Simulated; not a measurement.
# SiC (F-43m): H_i (antibonding, by C), q = +1, part 2 of 2

Wanted: the geometry of H_i (antibonding, by C) at charge +1 in SiC (F-43m), and the states that it brings. We take a cell of 54 host atoms with 1 H put in.

Plane-wave PAW DFT, r2SCAN, HSE06 and PBE0; relaxation and single points of a defect supercell at fixed charge in a uniform background.

So far: Set-up; Relaxing the atoms, r2SCAN.

In doubt: a hybrid run on one k-point (step 3), which bears on gaps, levels and energies.

## (3) Geometry, HSE06

Level of this step: plane-wave PAW DFT, HSE06; relaxation of all atoms of a supercell at fixed charge in a uniform background; PAW set soft_1.

A change of functional changes the forces, most of all where a carrier localises, so the structure is relaxed again under HSE06.

The sampling is now one point at (¼, ¼, ¼).

Input file qp1.hrelax/input.yaml:

```yaml
crystal:
  checkpoint: "../qp1.relax.run"
  host: checkpoint
total_charge: 1
basis:
  ecutwfc: 420
  xc_grid: 2
hamiltonian:
  xc: hse06
  pseudopotentials: { kind: paw, paw: { folder: soft_1 } }
kpoints:
  mp_grid: { grid: [1, 1, 1], shift: [0.25, 0.25, 0.25] }
scf:
  occupations: { method: fixed }
  max_iter: 80
output:
  forces: true
  charged_corrections:
    epsilon: 7.06
    static_epsilon: 10.43
    defect_position: [0.465256, 0.465256, 0.2709]
relax:
  f_tol: 0.03
  max_steps: 40
  escape_saddle: false
checkpoint:
  write: "../qp1.hrelax.run"
  compress: false
  write_wavefunctions: true
  write_every: 100000
```

Command:

```bash
$ dft run input.yaml --threads 4 --pin off --max-ram 18841MiB --backend cpu --events-out ev --progress --plain --runs-dir out
```

Numbers of over 12 decimals in the logs are rounded to 6 here.

Log:

```text
[...]
Warning: kpoints.mp_grid.shift: disabling space-group detection — at a shift other than 0 and half a step a hybrid functional's run that is held to the crystal's symmetry can end above its lowest state, and by default nothing tells of it, so the full k-mesh [...]
crystal.checkpoint: the structure is that of <dir>, a `relax` run, at its step 15: its result, under r2scan at a charge of 1 e; 55 atoms read, 0 with a starting moment; this deck's functional is hse06; no density is read with it (checkpoint.read); [...]
exact exchange: scf.exx.singularity resolves to wigner_seitz, which cuts the screened interaction at the faces of the exchange supercell's Wigner-Seitz cell, so that each pair interacts once, at the shortest of its separations (the periodic images that this [...]
[...]
davidson cushion auto → on  (no smearing: the cushion is to keep the highest requested band from converging to the state above it; pin scf.eigensolver.cushion to override)
Crystal: 55 atoms, lattice volume = 558.142 Å³
Basis set: ecut = 420 eV, 10969 PW (Γ), exchange–correlation on 128×128×128 points (8 copies of the dense FFT grid, shifted against one another)
Bands: 163, of which v1, the nominal top of the filled ones, is band 108 counted from 1 (107 counted from 0)
Symmetry: 1 space group operations
k-points: 1
[...]
SCF iter   1: F=—  HF=-24016.453492 eV  |F-HF|=—  |Δ(HF+E_count)|=         —  Δρ=1.45e-1  dr2=1.45e2  ethr=1.00e-1  ⟨swp⟩=7.0  Hψ=648  notcnv=0
[...]
SCF iter  12: F=-23971.261136 eV  HF=-23971.261136 eV  |F-HF|=1.86e-9  |Δ(HF+E_count)|=   5.85e-9  Δρ=1.91e-6  dr2=1.58e-8  ethr=2.50e-10  ⟨swp⟩=4.0  Hψ=437  notcnv=0
SCF 1 converged in 12 iterations: F = -23971.261136 eV  dr2 = 1.58e-8
[...]
Exchange kernel: α = 0.2500, screened, ω = 0.2079 Å⁻¹, Wigner–Seitz truncation, v(0) = 810.4318 eV·Å³, q-mesh 1×1×1, nearest image of the exchange supercell L = 9.24 Å, pair-density grid 36×36×36, without the augmentation charges, whose exchange is taken in [...]
Frozen-core exchange: fock
[...]
SCF iter   8: F=-23988.841333 eV  HF=-23988.841334 eV  |F-HF|=1.65e-6  |Δ(HF+E_count)|=   1.40e-5  Δρ=1.02e-5  dr2=2.77e-6  ethr=1.32e-8  ⟨swp⟩=3.0  Hψ=442  notcnv=0
SCF 2 stopped early in 8 iterations: F = -23988.841333 eV  dr2 = 2.77e-6
  Residual-converged pass: ⟨swp⟩=4.0  Hψ=428  notcnv=0  max |occ|·‖R‖ = 6.0e-6 eV (tolerance 6.7e-6 eV)  dr2=2.75e-6  dr2_onsite=1.24e-8  max |Δocc| = 0.0e0
hybrid outer 1: dexx = +7.055e-2 eV, tail = 2.49e-5 eV
SCF iter   1: F=—  HF=-23988.840957 eV  |F-HF|=—  |Δ(HF+E_count)|=         —  Δρ=1.33e-5  dr2=1.46e-6  ethr=5.76e-8  ⟨swp⟩=4.0  Hψ=385  notcnv=0
SCF iter   2: F=-23988.840957 eV  HF=-23988.840957 eV  |F-HF|=2.18e-9  |Δ(HF+E_count)|=   6.95e-8  Δρ=4.57e-6  dr2=7.43e-8  ethr=5.74e-10  ⟨swp⟩=5.0  Hψ=622  notcnv=0
SCF 3 converged in 2 iterations: F = -23988.840957 eV  dr2 = 7.43e-8
[...]
hybrid outer 2: dexx = +2.743e-7 eV, tail = 1.57e-7 eV, Δε = 7.66e-4 eV (about 7.66e-5 eV left of the loop's levels), ΔF = 1.51e-3 eV/Å (tail 6.59e-4)
relax step   1: F+E_penalty+E_count = -23988.84095692 eV  Δ(F+E_penalty+E_count) = +0.000e0 eV  max|allowed force component| = 2.116e-1 eV/Å  Δτ_max = 0.0000 Å  (22 SCF iters, accepted)
[...]
relax step   2: F+E_penalty+E_count = -23988.84799765 eV  Δ(F+E_penalty+E_count) = -7.041e-3 eV  max|allowed force component| = 9.859e-2 eV/Å  Δτ_max = 0.0102 Å  (9 SCF iters, dr2 threshold 2.80e-6 eV, accepted)
[...]
relax step   3: F+E_penalty+E_count = -23988.85157132 eV  Δ(F+E_penalty+E_count) = -3.574e-3 eV  max|allowed force component| = 2.476e-2 eV/Å  Δτ_max = 0.0038 Å  (10 SCF iters, accepted)
hybrid SCF converged: 2 outer / 10 inner (+0 warm-up), last move |dexx| = 1.36e-8 eV, tail = 1.15e-8 eV
Stability not checked: this state was not tested for a lower state beside it, because the functional holds exact exchange (a hybrid, or Hartree-Fock), whose exchange loop this test does not read (fock_operator; see scf.lower_state_search)
Free energy (F): -23988.851571 eV
[...]
Internal energy: -23988.851571 eV  (E = F + TS)
E sigma→0 (E₀):  -23988.851571 eV
Fermi energy:    8.788575 eV
[...]
--- Forces (eV/Å), atoms counted from 1 ---
  atom   1  Si     0.00167593     0.00156181    -0.00257756
  atom   2  C     -0.00075929    -0.00099615     0.00337100
  [... 23 atoms left out ...]
  atom  26  C     -0.00251215    -0.00317970     0.00845045
  atom  27  Si    -0.01057970    -0.01606029     0.00650801
  atom  28  C      0.02477915     0.01825180     0.01420026
  [... 3 atoms left out ...]
  atom  32  C      0.00064919     0.00285498    -0.00386278
  atom  33  Si    -0.00810676     0.00100860    -0.00220959
  [... 9 atoms left out ...]
  atom  43  Si     0.01073142    -0.00903307    -0.00399645
  atom  44  C      0.00401187     0.00257918    -0.00383081
  atom  45  Si     0.00154270    -0.00282301     0.00152665
  [... 3 atoms left out ...]
  atom  49  Si     0.00085285    -0.00259940    -0.00782225
  [... 5 atoms left out ...]
  atom  55  H     -0.02306052    -0.02136991    -0.00833942
  max |Σ_I F_I| component: 1.01e-3 eV/Å
--- Charged-cell corrections in eV (Makov–Payne, q = +1.000 e, ε = 10.430) ---
[...]
E_corr1          = +0.242156  (monopole, q²α_M/2εL)
[...]
--- Band table (eV) ---
[...]
guard bands above this table: 15 of the run's 163 bands. The solve was not asked for them (output.publish_guard_bands: true or output.eigenvalues: true publishes all)
--- Relaxed structure (3 steps of the walk, 3 accepted, 0 SCFs on fresh bases) ---
  F+E_penalty+E_count = -23988.85157132 eV   max|allowed force component| = 2.476e-2 eV/Å
  atoms:
    - { symbol: Si, position: [-0.000602, -0.000260, 0.000544] }
    - { symbol: C, position: [0.083334, 0.083829, 0.083181] }
    [... 23 atoms left out ...]
    - { symbol: C, position: [0.415457, 0.415618, 0.084989] }
    - { symbol: Si, position: [0.324763, 0.322905, 0.333864] }
    - { symbol: C, position: [0.422228, 0.420775, 0.408126] }
    [... 3 atoms left out ...]
    - { symbol: C, position: [0.415739, 0.751338, 0.084812] }
    - { symbol: Si, position: [0.328582, 0.680169, 0.333781] }
    [... 9 atoms left out ...]
    - { symbol: Si, position: [0.667158, 0.331492, 0.000735] }
    - { symbol: C, position: [0.750568, 0.416411, 0.084204] }
    - { symbol: Si, position: [0.677677, 0.329170, 0.332934] }
    [... 3 atoms left out ...]
    - { symbol: Si, position: [0.666928, 0.667368, 0.000767] }
    [... 5 atoms left out ...]
    - { symbol: H, position: [0.443070, 0.465558, 0.266021] }
```

Elapsed: 2.1 min, on 4 threads of Arm Neoverse V2, shared host; peak memory 1.2 GiB.

Step by step:

| step | energy less that of the first step (eV) | largest force component (eV/Å) |
| --- | --- | --- |
| 1 | 0.0000 | 0.2116 |
| 2 | -0.0070 | 0.0986 |
| 3 | -0.0106 | 0.0248 |

The atoms that moved most (Å):

| atom | dx | dy | dz | length |
| --- | --- | --- | --- | --- |
| C28 | -0.009 | -0.009 | 0.005 | 0.013 |
| H55 | -0.008 | -0.005 | -0.006 | 0.011 |
| Si27 | -0.005 | -0.004 | -0.003 | 0.007 |
| Si25 | -0.004 | -0.004 | -0.002 | 0.006 |
| C32 | 0.006 | 0.001 | 0.002 | 0.006 |
| C54 | 0.004 | 0.004 | 0.001 | 0.006 |
| C52 | 0.003 | 0.004 | 0.002 | 0.006 |
| C16 | 0.004 | 0.004 | 0.002 | 0.006 |

The largest force component ends at 0.0248 eV/Å, within the tolerance of 0.03 eV/Å. The energy fell by 0.01 eV.

Neighbours of H55 at the end:

| atom | distance (Å) |
| --- | --- |
| C28 | 1.103 |
| Si27 | 1.804 |
| Si33 | 1.982 |
| C26 | 2.096 |
| Si45 | 2.121 |
| C32 | 2.275 |
| C44 | 2.409 |
| Si31 | 2.568 |

## (4) Single point on the relaxed structure

The relaxed structure is kept and the sampling changed to a 2×2×2 shifted mesh. This run also reports how far each state near the gap is spread.

The sampling is now a 2×2×2 shifted mesh.

Input file qp1.hyb/input.yaml:

```yaml
crystal:
  checkpoint: "../qp1.hrelax.run"
  host: checkpoint
total_charge: 1
basis:
  ecutwfc: 420
  xc_grid: 2
hamiltonian:
  xc: hse06
  pseudopotentials: { kind: paw, paw: { folder: soft_1 } }
kpoints:
  mp_grid: { grid: [2, 2, 2], shift: [0.5, 0.5, 0.5] }
scf:
  occupations: { method: fixed }
  max_iter: 80
output:
  forces: true
  charged_corrections:
    epsilon: 7.06
    static_epsilon: 10.43
    defect_position: [0.465256, 0.465256, 0.2709]
  eigenvalues: true
  eigenstates: { localisation: true }
  populations: true
checkpoint:
  read: "../qp1.hrelax.run"
  write: "../qp1.hyb.run"
  compress: false
  write_wavefunctions: false
  write_every: 100000
```

Log:

```text
[...]
Crystal: 55 atoms, lattice volume = 558.142 Å³
Basis set: ecut = 420 eV, 10969 PW (Γ), exchange–correlation on 128×128×128 points (8 copies of the dense FFT grid, shifted against one another)
Bands: 163, of which v1, the nominal top of the filled ones, is band 108 counted from 1 (107 counted from 0)
Symmetry: 1 space group operations
[...]
k-points: 4 of 8 (time reversal used)
[...]
Stability of the state it starts from, as read at its close in the unpolarized treatment: not read, because the functional holds exact exchange (a hybrid, or Hartree-Fock), whose exchange loop this test does not read (fock_operator)
[...]
SCF iter   5: F=-23977.701904 eV  HF=-23977.701930 eV  |F-HF|=2.64e-5  |Δ(HF+E_count)|=   3.72e-3  Δρ=9.43e-5  dr2=5.74e-5  ethr=2.47e-8  ⟨swp⟩=5.2  Hψ=4128  notcnv=0
SCF 1 stopped early in 5 iterations: F = -23977.701904 eV  dr2 = 5.74e-5
[...]
Frozen-core exchange: fock
[...]
[... 3 atoms left out ...]
  atom  49  Si     0.05698992     0.05942458     0.03439801
  [... 5 atoms left out ...]
  atom  55  H     -0.13990118    -0.17265589     0.13461289
  max |Σ_I F_I| component: 8.16e-5 eV/Å
--- Charged-cell corrections in eV (Makov–Payne, q = +1.000 e, ε = 7.060 of the electrons, 10.430 with the ions) ---
[...]
E_corr1          = +0.357746  (monopole, q²α_M/2εL)
  F Makov-Payne    = n/a  (the rows are of the electrons' constant alone; dft place-levels tells what screens the charge)
[...]
--- Band table (eV) ---
[...]
[... further k-points left out ...]
--- Löwdin populations: 55 sites ---
  site symbol       q [e]
     0     Si      2.9520
     1      C      4.9470
  [... 23 atoms left out ...]
    25      C      4.9505
    26     Si      2.9039
    27      C      4.9311
  [... 3 atoms left out ...]
    31      C      4.9505
    32     Si      2.9267
  [... 9 atoms left out ...]
    42     Si      2.9628
    43      C      4.9499
    44     Si      2.9379
  [... 3 atoms left out ...]
    48     Si      2.9611
  [... 5 atoms left out ...]
    54      H      0.7120
  spilling = 0.009919 (of n_electrons = 216.000000)
[key lines of the parts left out:]
Free energy (F): -23994.838417 eV
Fermi energy:    8.783127 eV
```

Elapsed: 5.1 min, on 4 threads; peak memory 6.1 GiB; 20 min of CPU time.

Under HSE06 at a 2×2×2 shifted mesh the largest force component on this structure is 0.26 eV/Å, so it isn't at rest in these settings.

States next to the filling edge at the first k-point, on the run's own zero (eigenstates.tsv). The participation number counts the atoms that a state is spread over, of 55; bands count from 0.

| spin | band | energy (eV) | occupation | participation | largest share on | share |
| --- | --- | --- | --- | --- | --- | --- |
| both | 102 | 8.014 | 2.00 | 38.3 | C40 | 0.04 |
| both | 103 | 8.172 | 2.00 | 39.8 | C2 | 0.05 |
| both | 104 | 8.216 | 2.00 | 42.2 | C6 | 0.03 |
| both | 105 | 8.229 | 2.00 | 42.7 | C2 | 0.04 |
| both | 106 | 8.764 | 2.00 | 39.1 | C42 | 0.04 |
| both | 107 | 8.783 | 2.00 | 40.0 | C50 | 0.04 |
| both | 108 | 12.219 | 0.00 | 48.4 | Si27 | 0.04 |
| both | 109 | 12.317 | 0.00 | 50.1 | Si29 | 0.03 |
| both | 110 | 12.333 | 0.00 | 50.9 | Si7 | 0.03 |
| both | 111 | 12.948 | 0.00 | 44.3 | Si29 | 0.06 |
| both | 112 | 13.050 | 0.00 | 51.8 | Si29 | 0.03 |

Under HSE06 at the first k-point of a 2×2×2 shifted mesh, the highest filled state is spread over 40 of 55 atoms, and the lowest empty one, 3.44 eV above it, is spread over 48 of 55 atoms.

Valence electrons by atom (Löwdin), nearest atoms first, with the excess over far atoms of the same element, which can also hold differences between inequivalent host sites (the log counts sites from 0):

| atom | distance from the centre (Å) | electrons | excess |
| --- | --- | --- | --- |
| H55 | 0.23 | 0.712 | - |
| C28 | 1.04 | 4.931 | -0.016 |
| Si45 | 1.92 | 2.938 | -0.013 |
| Si33 | 1.95 | 2.927 | -0.024 |
| Si27 | 1.99 | 2.904 | -0.047 |
| C26 | 2.27 | 4.950 | 0.004 |
| C44 | 2.27 | 4.950 | 0.003 |
| C32 | 2.28 | 4.950 | 0.004 |

## (5) Single point on the relaxed structure, PBE0

PBE0 on the same structure is run to see how far the result rests on the functional.

qp1.hyb2/input.yaml, as its differences from qp1.hyb/input.yaml of step 4:

```diff
@@ -8,3 +8,3 @@
 hamiltonian:
-  xc: hse06
+  xc: pbe0
   pseudopotentials: { kind: paw, paw: { folder: soft_1 } }
@@ -22,7 +22,5 @@
   eigenvalues: true
-  eigenstates: { localisation: true }
-  populations: true
 checkpoint:
   read: "../qp1.hrelax.run"
-  write: "../qp1.hyb.run"
+  write: "../qp1.hyb2.run"
   compress: false
```

Log:

```text
[...]
Warning: checkpoint.read: hamiltonian.xc differs: saved hse06, current pbe0; the SCF iterates under this deck's functional from the saved state
Warning: checkpoint.read: where the exact-exchange loop starts from the saved orbitals it accepts no state on its first cycle, because this run solves another Hamiltonian than the state is shown to have been converged in: a small first step does not show that [...]
[...]
Crystal: 55 atoms, lattice volume = 558.142 Å³
Basis set: ecut = 420 eV, 10969 PW (Γ), exchange–correlation on 128×128×128 points (8 copies of the dense FFT grid, shifted against one another)
Bands: 163, of which v1, the nominal top of the filled ones, is band 108 counted from 1 (107 counted from 0)
Symmetry: 1 space group operations
[...]
k-points: 4 of 8 (time reversal used)
[...]
E sigma→0 (E₀):  -24001.104370 eV
Fermi energy:    8.406039 eV
[...]
--- Forces (eV/Å), atoms counted from 1 ---
  atom   1  Si     0.05648997     0.05715894     0.06289366
  atom   2  C     -0.05328199    -0.05328936    -0.05991479
  [... 23 atoms left out ...]
  atom  26  C     -0.08899391    -0.09233766    -0.02107265
  atom  27  Si     0.04619948     0.04111175     0.03136756
  atom  28  C      0.25250280     0.25376040    -0.13910556
  [... 3 atoms left out ...]
  atom  32  C     -0.14098740    -0.05232677    -0.05272924
  atom  33  Si     0.04422481     0.09344572     0.01138647
  [... 9 atoms left out ...]
  atom  43  Si     0.07886759     0.04463844     0.06099936
  atom  44  C     -0.04239767    -0.12234437    -0.04688356
  atom  45  Si     0.08142280     0.05821457     0.03930451
  [... 3 atoms left out ...]
  atom  49  Si     0.05712392     0.05956276     0.03547752
  [... 5 atoms left out ...]
  atom  55  H     -0.13351497    -0.16584181     0.12901841
  max |Σ_I F_I| component: 2.58e-4 eV/Å
[...]
E_corr1          = +0.357746  (monopole, q²α_M/2εL)
[...]
--- Band table (eV) ---
[...]
[... further k-points left out ...]
[key lines of the parts left out:]
Free energy (F): -24001.104370 eV
```

The job ended after 5 min (4 threads; peak memory 6.2 GiB; 19 min of CPU time).

Under PBE0 at a 2×2×2 shifted mesh the largest force component on this structure is 0.25 eV/Å, so it isn't at rest in these settings. Filled and empty levels lie 3.57 eV apart.

## (6) Summary of results

* charge: +1
* total moment: none, the run has no spin polarisation
* energy gained in the first finished relaxation of this state as set up: 2.39 eV, from the start as set up
* largest displacement from the places given at the start (HSE06): 0.23 Å, counted against the far atoms
* neighbours of H55 (HSE06): C 1.10, Si 1.80, Si 1.98, C 2.10, Si 2.12, C 2.28 Å
* highest filled state at the first k-point: spread over 40 of 55 atoms
* lowest empty state at the first k-point: 3.44 eV above it, spread over 48 of 55 atoms

**Reading.** At charge +1 the cell relaxes by 2.39 eV from its start (a figure that depends in part on that start) in its first finished relaxation; after the last one (HSE06) atoms stand up to 0.23 Å from the places given at the start; at the first k-point the highest filled state is spread over 40 of 55 atoms and the lowest empty one lies 3.44 eV above it. The energy fell by 2.390 eV from the randomly displaced start; against the sites as typed, H55 ends farthest off, by 0.22 Å, once the mean shift is taken out. Under HSE06, first to last step the energy falls by 0.011 eV; the largest move, 0.013 Å, is that of C28. Under HSE06 at a 2×2×2 shifted mesh the largest force component on this structure is 0.26 eV/Å, so it isn't at rest in these settings. Keep in mind: the structures are those of HSE06; force components of up to 0.25 eV/Å remain in a run at the final settings.

[Logs are printed without paths, hosts, clocks, repeated set-up lines and the standing remarks that a program may print on its own settings, such as how far it seeks lower states.]

[Hosts, paths, dates, database ids (printed as entryN), source tags and the programs' standing remarks are cut or masked in the printed files.]

[A defect's name tells the site on which it was built; relaxed atoms can leave that site.]

[For some hosts the program warned that the k-mesh of the response run may be too coarse for force constants and the static dielectric constant; such warnings are not shown here.]
